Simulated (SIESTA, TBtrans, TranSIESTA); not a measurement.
**Transport through two Li(110) faces with their outer planes 2.6 Å apart, first of a series**

How does the conductance change along a series of junctions, the first being two Li(110) faces with their outer planes 2.6 Å apart? The current runs along the third cell vector; the first and last atoms are layers of the leads.

Main program and level: SIESTA 5.4.2, TranSIESTA 5.4.2 and TBtrans 5.4.2; PBE, numerical atomic orbitals (SZP), PseudoDojo norm-conserving files converted to PSML; Green functions with half-infinite leads, in the first sound run; inputs show where later runs differ.

This is a report of a sequence of runs, with most program output left out.

## (1) Starting point

The cell holds 12 atoms: 12 Li. Cell: a = 3.440 Å, b = 2.979 Å, c = 29.357 Å, α = 90.0°, β = 90.0°, γ = 54.7°. Regions: left electrode layer, 4 atoms (4 Li); scattering region, 4 atoms (4 Li); right electrode layer, 4 atoms (4 Li). The structure's axis is c.

Structure file:

```xyz
12
Lattice="3.4400 0.0000 0.0000 1.7200 2.4324 0.0000 0.0000 0.0000 29.3569" Properties=species:S:1:pos:R:3 pbc="T T T"
Li    0.0000    0.0000    1.2162
Li    1.7200    0.0000    3.6487
Li    0.0000    0.0000    6.0811
Li    1.7200    0.0000    8.5136
Li    0.0000    0.0000   10.9460
Li    1.7200    0.0000   13.3785
Li    0.0000    0.0000   15.9785
Li    1.7200    0.0000   18.4109
Li    0.0000    0.0000   20.8434
Li    1.7200    0.0000   23.2758
Li    0.0000    0.0000   25.7082
Li    1.7200    0.0000   28.1407
```

## (2) The electrode

First the electrode alone: a periodic run of one principal layer, saved for the self-energies. Its Fermi level is the reference for all that follows.

File ELEC.fdf:

```
SystemLabel ELEC
NumberOfAtoms 4
NumberOfSpecies 1
%block ChemicalSpeciesLabel
  1 3 Li
%endblock ChemicalSpeciesLabel
LatticeConstant 1.0 Ang
%block LatticeVectors
  3.440000 0.000000 0.000000
  1.720000 2.432447 0.000000
  0.000000 0.000000 9.729789
%endblock LatticeVectors
AtomicCoordinatesFormat Ang
%block AtomicCoordinatesAndAtomicSpecies
  0.000000 0.000000 1.216224 1
  1.720000 0.000000 3.648671 1
  0.000000 0.000000 6.081118 1
  1.720000 0.000000 8.513566 1
%endblock AtomicCoordinatesAndAtomicSpecies
XC.Functional GGA
XC.Authors PBE
PAO.BasisSize SZP
PAO.EnergyShift 0.01 Ry
PAO.SplitNorm 0.15
Mesh.Cutoff 300 Ry
ElectronicTemperature 300 K
Spin non-polarized
MaxSCFIterations 200
SCF.MustConverge true
SCF.DM.Tolerance 0.0001
SCF.H.Tolerance 0.001 eV
SCF.Mixer.Method Pulay
SCF.Mixer.Weight 0.05
SCF.Mixer.History 10
WriteMullikenPop 1
PAO.Polarization.NonPerturbative true
%block kgrid.MonkhorstPack
  8 0 0 0.0
  0 10 0 0.0
  0 0 10 0.0
%endblock kgrid.MonkhorstPack
Diag.ParallelOverK true
TS.HS.Save true
```

Started as:

```console
$ OMP_NUM_THREADS=1 mpirun -n 4 siesta ELEC.fdf > s0.lead.out
```

The job ended after 3 s (4 MPI ranks of Arm Neoverse V1, shared host; peak memory 0.68 GiB).

Numbers from this step:

```
free energy                                    : -783.2905 eV
Fermi energy                                   : -6.045 eV
orbitals                                       : 20
largest coupling past the next principal layer : 0 eV
```

SIESTA lists orbital radii in bohr. The longest on the lead's atoms, 8.99 bohr, is 4.76 Å, so two such orbitals overlap up to 9.51 Å; the nearest atoms of layers two apart are 12.28 Å apart. The projectors of the pseudopotentials let the Hamiltonian reach a little farther than the overlap.

The open system couples each principal layer to its neighbours alone. The stored Hamiltonian has no element past the next layer.

## (3) Self-consistent junction, 0 V, case gap 2.6 Å

This step: PBE, numerical atomic orbitals (SZP), PseudoDojo norm-conserving files converted to PSML; open system by non-equilibrium Green functions (TranSIESTA 5.4.2).

The scattering region is made self-consistent with the leads attached; the density comes from a contour in the complex plane, and the charge is free to flow in or out.

File DEV.fdf:

```
SystemLabel DEV
NumberOfAtoms 12
NumberOfSpecies 1
%block ChemicalSpeciesLabel
  1 3 Li
%endblock ChemicalSpeciesLabel
LatticeConstant 1.0 Ang
%block LatticeVectors
  3.440000 0.000000 0.000000
  1.720000 2.432447 0.000000
  0.000000 0.000000 29.356921
%endblock LatticeVectors
AtomicCoordinatesFormat Ang
%block AtomicCoordinatesAndAtomicSpecies
  0.000000 0.000000 1.216224 1
  1.720000 0.000000 3.648671 1
  0.000000 0.000000 6.081118 1
  1.720000 0.000000 8.513566 1
  0.000000 0.000000 10.946013 1
  1.720000 0.000000 13.378460 1
  0.000000 0.000000 15.978460 1
  1.720000 0.000000 18.410908 1
  0.000000 0.000000 20.843355 1
  1.720000 0.000000 23.275802 1
  0.000000 0.000000 25.708250 1
  1.720000 0.000000 28.140697 1
%endblock AtomicCoordinatesAndAtomicSpecies
XC.Functional GGA
XC.Authors PBE
PAO.BasisSize SZP
PAO.EnergyShift 0.01 Ry
PAO.SplitNorm 0.15
Mesh.Cutoff 300 Ry
ElectronicTemperature 300 K
Spin non-polarized
MaxSCFIterations 200
SCF.MustConverge true
SCF.DM.Tolerance 0.002
SCF.H.Tolerance 0.03 eV
TS.SCF.DM.Tolerance 0.0001
TS.SCF.H.Tolerance 2.205e-04 Ry
SCF.Mixer.Method Pulay
SCF.Mixer.Weight 0.05
SCF.Mixer.History 10
WriteMullikenPop 1
PAO.Polarization.NonPerturbative true
%block kgrid.MonkhorstPack
  8 0 0 0.0
  0 10 0 0.0
  0 0 2 0.0
%endblock kgrid.MonkhorstPack
%block TS.Elecs
  Left
  Right
%endblock TS.Elecs
%block TS.Elec.Left
  HS ELEC.TSHS
  chemical-potential Left
  semi-inf-direction -A3
  electrode-position 1
  bulk true
  Eta 0.0001 eV
  Out-of-core true
  tbt.Out-of-core false
%endblock TS.Elec.Left
%block TS.Elec.Right
  HS ELEC.TSHS
  chemical-potential Right
  semi-inf-direction +A3
  electrode-position end -1
  bulk true
  Eta 0.0001 eV
  Out-of-core true
  tbt.Out-of-core false
%endblock TS.Elec.Right
%block TS.ChemPots
  Left
  Right
%endblock TS.ChemPots
%block TS.ChemPot.Left
  mu V/2
  contour.eq
    begin
      C-Left
      T-Left
    end
%endblock TS.ChemPot.Left
%block TS.Contour.C-Left
  part circle
  from -70.0 eV + V/2 to -10 kT + V/2
  points 40
  method g-legendre
%endblock TS.Contour.C-Left
%block TS.Contour.T-Left
  part tail
  from prev to inf
  points 10
  method g-fermi
%endblock TS.Contour.T-Left
%block TS.ChemPot.Right
  mu -V/2
  contour.eq
    begin
      C-Right
      T-Right
    end
%endblock TS.ChemPot.Right
%block TS.Contour.C-Right
  part circle
  from -70.0 eV - V/2 to -10 kT - V/2
  points 40
  method g-legendre
%endblock TS.Contour.C-Right
%block TS.Contour.T-Right
  part tail
  from prev to inf
  points 10
  method g-fermi
%endblock TS.Contour.T-Right
TS.Elecs.Neglect.Principal true
TS.Contours.Eq.Pole 2.5 eV
%block TS.Contours.nEq
  neq
%endblock TS.Contours.nEq
%block TS.Contour.nEq.neq
  part line
  from -|V|/2 - 5 kT to |V|/2 + 5 kT
  delta 0.02 eV
  method mid-rule
%endblock TS.Contour.nEq.neq
Diag.ParallelOverK true
SaveElectrostaticPotential true
DM.UseSaveDM true
SolutionMethod transiesta
TS.Voltage 0 eV
TS.SCF.dQ.Converge false
TS.Contours.nEq.Eta 0.005 eV
```

Started as:

```console
$ OMP_NUM_THREADS=1 mpirun -n 4 siesta DEV.fdf > s0.scf0.out
```

Wall time 19 s (4 MPI ranks); peak memory 0.81 GiB.

Numbers from this step:

```
orbitals                         : 60
excess charge of the open region : -2.77e-5 e
```

The open region is not held to a fixed charge; it ends 2.8e-5 electron under neutrality, which is small.

## (4) Transmission at zero bias, case gap 2.6 Å

This step: PBE, numerical atomic orbitals (SZP), PseudoDojo norm-conserving files converted to PSML; open system by non-equilibrium Green functions (TBtrans 5.4.2).

With the Hamiltonian fixed, the transmission follows on an energy grid along the real axis; no further self-consistency is needed.

File TBT.fdf:

```
TS.Voltage 0 eV
%block TBT.k
  14 0 0 0.0
  0 18 0 0.0
  0 0 1 0.0
%endblock TBT.k
%block TBT.Contour.line
  from -1.02 eV to 1.02 eV
  delta 0.04 eV
  method mid-rule
%endblock TBT.Contour.line
TBT.T.Bulk true
TBT.DOS.Gf true
TBT.T.Eig 0
TBT.Elecs.Eta 0.0001 eV
%include DEV.fdf
```

Started as:

```console
$ OMP_NUM_THREADS=1 mpirun -n 4 tbtrans TBT.fdf > s0.tbt0.out
```

Wall time 4.3 s (4 MPI ranks); peak memory 0.16 GiB.

This step gave:

```
transmission at the Fermi level : 0.8491
open channels of the lead       : 0.8684
conductance                     : 0.8469 G₀
conductance per area            : 7.84e14 S/m²
thermopower                     : -1.827 μV/K
```

One spin. The transmission by energy, zero at the Fermi level:

| energy (eV) | transmission |
| --- | --- |
| -1.000 | 0.612 |
| -0.920 | 0.631 |
| -0.880 | 0.632 |
| -0.800 | 0.655 |
| -0.720 | 0.678 |
| -0.640 | 0.680 |
| -0.600 | 0.681 |
| -0.520 | 0.681 |
| -0.440 | 0.709 |
| -0.360 | 0.745 |
| -0.320 | 0.761 |
| -0.240 | 0.793 |
| -0.160 | 0.810 |
| -0.120 | 0.816 |
| -0.040 | 0.841 |
| 0.000 | 0.849 |
| 0.040 | 0.856 |
| 0.120 | 0.864 |
| 0.160 | 0.871 |
| 0.240 | 0.878 |
| 0.320 | 0.875 |
| 0.360 | 0.873 |
| 0.400 | 0.887 |
| 0.440 | 0.884 |
| 0.520 | 0.868 |
| 0.600 | 0.832 |
| 0.640 | 0.835 |
| 0.720 | 0.840 |
| 0.800 | 0.825 |
| 0.880 | 0.798 |
| 0.920 | 0.760 |
| 1.000 | 0.740 |

At the mean Fermi level; k in fractions of b1, b2. Transmission by k, the first 40 of 128 rows:

| k1 | k2 | weight | t |
| --- | --- | --- | --- |
| -0.4286 | -2.50e-17 | 0.007937 | 0.9929 |
| -0.3571 | -3.43e-17 | 0.007937 | 0.9976 |
| -0.2857 | -2.34e-17 | 0.007937 | 0.9996 |
| -0.2143 | -1.25e-17 | 0.007937 | 0.9994 |
| -0.1429 | -1.17e-17 | 0.007937 | 0.9938 |
| -0.07143 | -5.85e-18 | 0.007937 | 0.98 |
| 0 | 0 | 0.003968 | 0.9686 |
| 0.5 | 1.56e-17 | 0.003968 | 1.707 |
| -0.4286 | 0.05556 | 0.007937 | 0.9789 |
| -0.3571 | 0.05556 | 0.007937 | 0.9955 |
| -0.2857 | 0.05556 | 0.007937 | 0.9985 |
| -0.2143 | 0.05556 | 0.007937 | 1 |
| -0.1429 | 0.05556 | 0.007937 | 0.9982 |
| -0.07143 | 0.05556 | 0.007937 | 0.9904 |
| 0 | 0.05556 | 0.007937 | 0.9783 |
| 0.07143 | 0.05556 | 0.007937 | 0.9779 |
| 0.1429 | 0.05556 | 0.007937 | 0.9899 |
| 0.2143 | 0.05556 | 0.007937 | 0.9979 |
| 0.2857 | 0.05556 | 0.007937 | 1 |
| 0.3571 | 0.05556 | 0.007937 | 0.9987 |
| 0.4286 | 0.05556 | 0.007937 | 0.9957 |
| 0.5 | 0.05556 | 0.007937 | 0.9803 |
| -0.4286 | 0.1111 | 0.007937 | 2.45e-9 |
| -0.3571 | 0.1111 | 0.007937 | 0.9886 |
| -0.2857 | 0.1111 | 0.007937 | 0.9963 |
| -0.2143 | 0.1111 | 0.007937 | 0.999 |
| -0.1429 | 0.1111 | 0.007937 | 0.9999 |
| -0.07143 | 0.1111 | 0.007937 | 0.9976 |
| 0 | 0.1111 | 0.007937 | 0.9917 |
| 0.07143 | 0.1111 | 0.007937 | 0.9875 |
| 0.1429 | 0.1111 | 0.007937 | 0.9912 |
| 0.2143 | 0.1111 | 0.007937 | 0.9972 |
| 0.2857 | 0.1111 | 0.007937 | 0.9999 |
| 0.3571 | 0.1111 | 0.007937 | 0.9993 |
| 0.4286 | 0.1111 | 0.007937 | 0.9967 |
| 0.5 | 0.1111 | 0.007937 | 0.9898 |
| -0.4286 | 0.1667 | 0.007937 | 0.9516 |
| -0.3571 | 0.1667 | 0.007937 | 0.9371 |
| -0.2857 | 0.1667 | 0.007937 | 0.9906 |
| -0.2143 | 0.1667 | 0.007937 | 0.9964 |

Mulliken DOS an atom, one spin over height of the atomic layer and energy from the Fermi level.

Ten even steps from '0' (0.128 states/eV) to '9' (0.309 states/eV), each cell a mean:
```
2442
5665
5665
5665
4664
9999
7997
5775
4774
4664
4664
4664
3553
3663
3553
2442
0220
0220
0220
1331
0220
1331
```
Columns: height of the atomic layer (Å) from 10.9 to 18.4; rows upwards: energy from the Fermi level (eV) from -1 to 1.

One spin. Open channels of the lead against energy, zero at the Fermi level:

| energy (eV) | open channels of the lead |
| --- | --- |
| -1.000 | 0.630 |
| -0.960 | 0.638 |
| -0.880 | 0.639 |
| -0.840 | 0.662 |
| -0.800 | 0.662 |
| -0.720 | 0.686 |
| -0.680 | 0.686 |
| -0.640 | 0.686 |
| -0.560 | 0.686 |
| -0.520 | 0.686 |
| -0.440 | 0.718 |
| -0.400 | 0.742 |
| -0.360 | 0.765 |
| -0.280 | 0.789 |
| -0.240 | 0.813 |
| -0.200 | 0.813 |
| -0.120 | 0.829 |
| -0.080 | 0.829 |
| -0.040 | 0.861 |
| 0.000 | 0.868 |
| 0.040 | 0.869 |
| 0.080 | 0.869 |
| 0.120 | 0.876 |
| 0.200 | 0.892 |
| 0.240 | 0.892 |
| 0.280 | 0.876 |
| 0.360 | 0.900 |
| 0.400 | 0.908 |
| 0.440 | 0.908 |
| 0.520 | 0.908 |
| 0.560 | 0.853 |
| 0.640 | 0.853 |
| 0.680 | 0.860 |
| 0.720 | 0.861 |
| 0.800 | 0.845 |
| 0.840 | 0.845 |
| 0.880 | 0.821 |
| 0.960 | 0.750 |
| 1.000 | 0.750 |

One spin; device region. Density of states, device against energy, zero at the Fermi level; read off at these points:

energy (eV), density of states, device (states/eV) and a bar from the least value:
```
   -1.000       0.74 ######
   -0.960       0.70 #####
   -0.880       0.61 ##
   -0.840       0.73 ######
   -0.800       0.66 ###
   -0.720       0.67 ####
   -0.680       0.63 ###
   -0.640       0.61 ##
   -0.560       0.57 
   -0.520       0.56 
   -0.440       0.68 ####
   -0.400       0.79 ########
   -0.360       0.83 ##########
   -0.280       0.84 ##########
   -0.240       0.90 ############
   -0.200       0.83 ##########
   -0.120       0.85 ##########
   -0.080       0.80 ########
   -0.040       0.96 ##############
    0.000       0.93 #############
    0.040       0.89 ############
    0.080       0.86 ##########
    0.120       0.89 ############
    0.200       0.93 #############
    0.240       0.93 #############
    0.280       0.86 ###########
    0.360       1.04 #################
    0.400       1.08 ##################
    0.440       1.23 #######################
    0.520       1.42 ##############################
    0.560       0.89 ############
    0.640       0.92 #############
    0.680       0.95 ##############
    0.720       0.93 #############
    0.800       0.94 #############
    0.840       1.01 ################
    0.880       0.97 ##############
    0.960       0.74 ######
    1.000       0.72 #####
```

The conductance is 0.847 G0. By hand: With G0 = 2e²/h = 77.48 µS, G = 0.847 × 77.48 µS = 65.6 µS, a resistance of 15.2 kΩ a cell. Mott's formula S = −(π²k²T/3e) d ln T/dE has the factor 7.33 µV/K × eV at 300 K; T(−0.05 eV) = 0.8356 and T(+0.05 eV) = 0.8566 give a slope of 0.249 per eV and S ≈ -1.82 µV/K, against -1.83 from the full integral. Per area that is a resistance of 0.00128 Ω µm².

## (5) The junction at zero bias, case gap 3.1 Å

This step: PBE, numerical atomic orbitals (SZP), PseudoDojo norm-conserving files converted to PSML; open system by non-equilibrium Green functions (TranSIESTA 5.4.2).

Changed here: gap 3.1 Å.

DEV.fdf, as its differences from that of step 3:

```diff
@@ -10,3 +10,3 @@
   1.720000 2.432447 0.000000
-  0.000000 0.000000 29.356921
+  0.000000 0.000000 29.856921
 %endblock LatticeVectors
@@ -20,8 +20,8 @@
   1.720000 0.000000 13.378460 1
-  0.000000 0.000000 15.978460 1
-  1.720000 0.000000 18.410908 1
-  0.000000 0.000000 20.843355 1
-  1.720000 0.000000 23.275802 1
-  0.000000 0.000000 25.708250 1
-  1.720000 0.000000 28.140697 1
+  0.000000 0.000000 16.478460 1
+  1.720000 0.000000 18.910908 1
+  0.000000 0.000000 21.343355 1
+  1.720000 0.000000 23.775802 1
+  0.000000 0.000000 26.208250 1
+  1.720000 0.000000 28.640697 1
 %endblock AtomicCoordinatesAndAtomicSpecies
```

Started as:

```console
$ OMP_NUM_THREADS=1 mpirun -n 4 siesta DEV.fdf > s1.scf0.out
```

Wall time 20 s (4 MPI ranks); peak memory 0.8 GiB.

The open region is not held to a fixed charge; it ends 7.2e-4 electron under neutrality, which is small.

## (6) Transmission at zero bias, case gap 3.1 Å

This step: PBE, numerical atomic orbitals (SZP), PseudoDojo norm-conserving files converted to PSML; open system by non-equilibrium Green functions (TBtrans 5.4.2).

TBT.fdf is that of step 4.

Started as:

```console
$ OMP_NUM_THREADS=1 mpirun -n 4 tbtrans TBT.fdf > s1.tbt0.out
```

It took 4.3 s on 4 MPI ranks; peak memory 0.17 GiB.

One spin. Table of transmission by energy, zero at the Fermi level:

energy (eV), transmission and a bar from the least value:
```
   -1.000      0.501 
   -0.920      0.525 ###
   -0.800      0.551 ######
   -0.720      0.571 #########
   -0.600      0.591 ###########
   -0.520      0.600 ############
   -0.440      0.614 ##############
   -0.320      0.643 ##################
   -0.240      0.665 ####################
   -0.160      0.685 #######################
   -0.040      0.709 ##########################
    0.000      0.717 ###########################
    0.040      0.725 ############################
    0.160      0.739 ##############################
    0.240      0.742 ##############################
    0.320      0.737 #############################
    0.440      0.733 #############################
    0.520      0.711 ##########################
    0.600      0.706 #########################
    0.720      0.709 ##########################
    0.800      0.700 #########################
    0.920      0.665 ####################
    1.000      0.648 ##################
```

The conductance is 0.717 G0, 15 % under that of the case gap 2.6 Å. Per area that is a resistance of 0.00151 Ω µm², or 0.256 fΩ m² once the contact resistance of the lead's 0.8630 channels (thermal mean) is taken off.

## (7) The junction at zero bias, case gap 3.6 Å

This step: PBE, numerical atomic orbitals (SZP), PseudoDojo norm-conserving files converted to PSML; open system by non-equilibrium Green functions (TranSIESTA 5.4.2).

Changed here: gap 3.6 Å.

DEV.fdf, as its differences from that of step 5:

```diff
@@ -10,3 +10,3 @@
   1.720000 2.432447 0.000000
-  0.000000 0.000000 29.856921
+  0.000000 0.000000 30.356921
 %endblock LatticeVectors
@@ -20,8 +20,8 @@
   1.720000 0.000000 13.378460 1
-  0.000000 0.000000 16.478460 1
-  1.720000 0.000000 18.910908 1
-  0.000000 0.000000 21.343355 1
-  1.720000 0.000000 23.775802 1
-  0.000000 0.000000 26.208250 1
-  1.720000 0.000000 28.640697 1
+  0.000000 0.000000 16.978460 1
+  1.720000 0.000000 19.410908 1
+  0.000000 0.000000 21.843355 1
+  1.720000 0.000000 24.275802 1
+  0.000000 0.000000 26.708250 1
+  1.720000 0.000000 29.140697 1
 %endblock AtomicCoordinatesAndAtomicSpecies
```

Started as:

```console
$ OMP_NUM_THREADS=1 mpirun -n 4 siesta DEV.fdf > s2.scf0.out
```

It took 22 s on 4 MPI ranks; peak memory 0.8 GiB.

The open region is not held to a fixed charge; it ends 5.2e-4 electron over neutrality, which is small.

## (8) T(E) at 0 V, case gap 3.6 Å

This step: PBE, numerical atomic orbitals (SZP), PseudoDojo norm-conserving files converted to PSML; open system by non-equilibrium Green functions (TBtrans 5.4.2).

TBT.fdf is that of step 6.

Started as:

```console
$ OMP_NUM_THREADS=1 mpirun -n 4 tbtrans TBT.fdf > s2.tbt0.out
```

Run time: 4.3 s. Hardware: 4 MPI ranks; peak memory 0.18 GiB.

One spin. Table of transmission by energy, zero at the Fermi level:

| energy (eV) | transmission |
| --- | --- |
| -1.000 | 0.365 |
| -0.920 | 0.384 |
| -0.800 | 0.409 |
| -0.720 | 0.426 |
| -0.600 | 0.448 |
| -0.520 | 0.461 |
| -0.440 | 0.475 |
| -0.320 | 0.499 |
| -0.240 | 0.516 |
| -0.160 | 0.531 |
| -0.040 | 0.552 |
| 0.000 | 0.558 |
| 0.040 | 0.564 |
| 0.160 | 0.576 |
| 0.240 | 0.579 |
| 0.320 | 0.578 |
| 0.440 | 0.576 |
| 0.520 | 0.562 |
| 0.600 | 0.563 |
| 0.720 | 0.567 |
| 0.800 | 0.562 |
| 0.920 | 0.543 |
| 1.000 | 0.532 |

The conductance is 0.558 G0, 0.66 times that of the case gap 2.6 Å. Per area that is a resistance of 0.00194 Ω µm², or 0.686 fΩ m² once the contact resistance of the lead's 0.8630 channels (thermal mean) is taken off.

## (9) Self-consistent junction, 0 V, case gap 4.1 Å

This step: PBE, numerical atomic orbitals (SZP), PseudoDojo norm-conserving files converted to PSML; open system by non-equilibrium Green functions (TranSIESTA 5.4.2).

Changed here: gap 4.1 Å.

DEV.fdf, as its differences from that of step 7:

```diff
@@ -10,3 +10,3 @@
   1.720000 2.432447 0.000000
-  0.000000 0.000000 30.356921
+  0.000000 0.000000 30.856921
 %endblock LatticeVectors
@@ -20,8 +20,8 @@
   1.720000 0.000000 13.378460 1
-  0.000000 0.000000 16.978460 1
-  1.720000 0.000000 19.410908 1
-  0.000000 0.000000 21.843355 1
-  1.720000 0.000000 24.275802 1
-  0.000000 0.000000 26.708250 1
-  1.720000 0.000000 29.140697 1
+  0.000000 0.000000 17.478460 1
+  1.720000 0.000000 19.910908 1
+  0.000000 0.000000 22.343355 1
+  1.720000 0.000000 24.775802 1
+  0.000000 0.000000 27.208250 1
+  1.720000 0.000000 29.640697 1
 %endblock AtomicCoordinatesAndAtomicSpecies
```

Started as:

```console
$ OMP_NUM_THREADS=1 mpirun -n 4 siesta DEV.fdf > s3.scf0.out
```

The job ended after 20 s (4 MPI ranks; peak memory 0.79 GiB).

The open region is not held to a fixed charge; it ends 9.3e-4 electron over neutrality, which is small.

[end of part 1 of 2]

[Logs are printed without paths, hosts, clocks, repeated set-up lines and the standing remarks that a program may print on its own settings, such as how far it seeks lower states.]

[Hosts, paths, dates, database ids (printed as entryN), source tags and the programs' standing remarks are cut or masked in the printed files.]
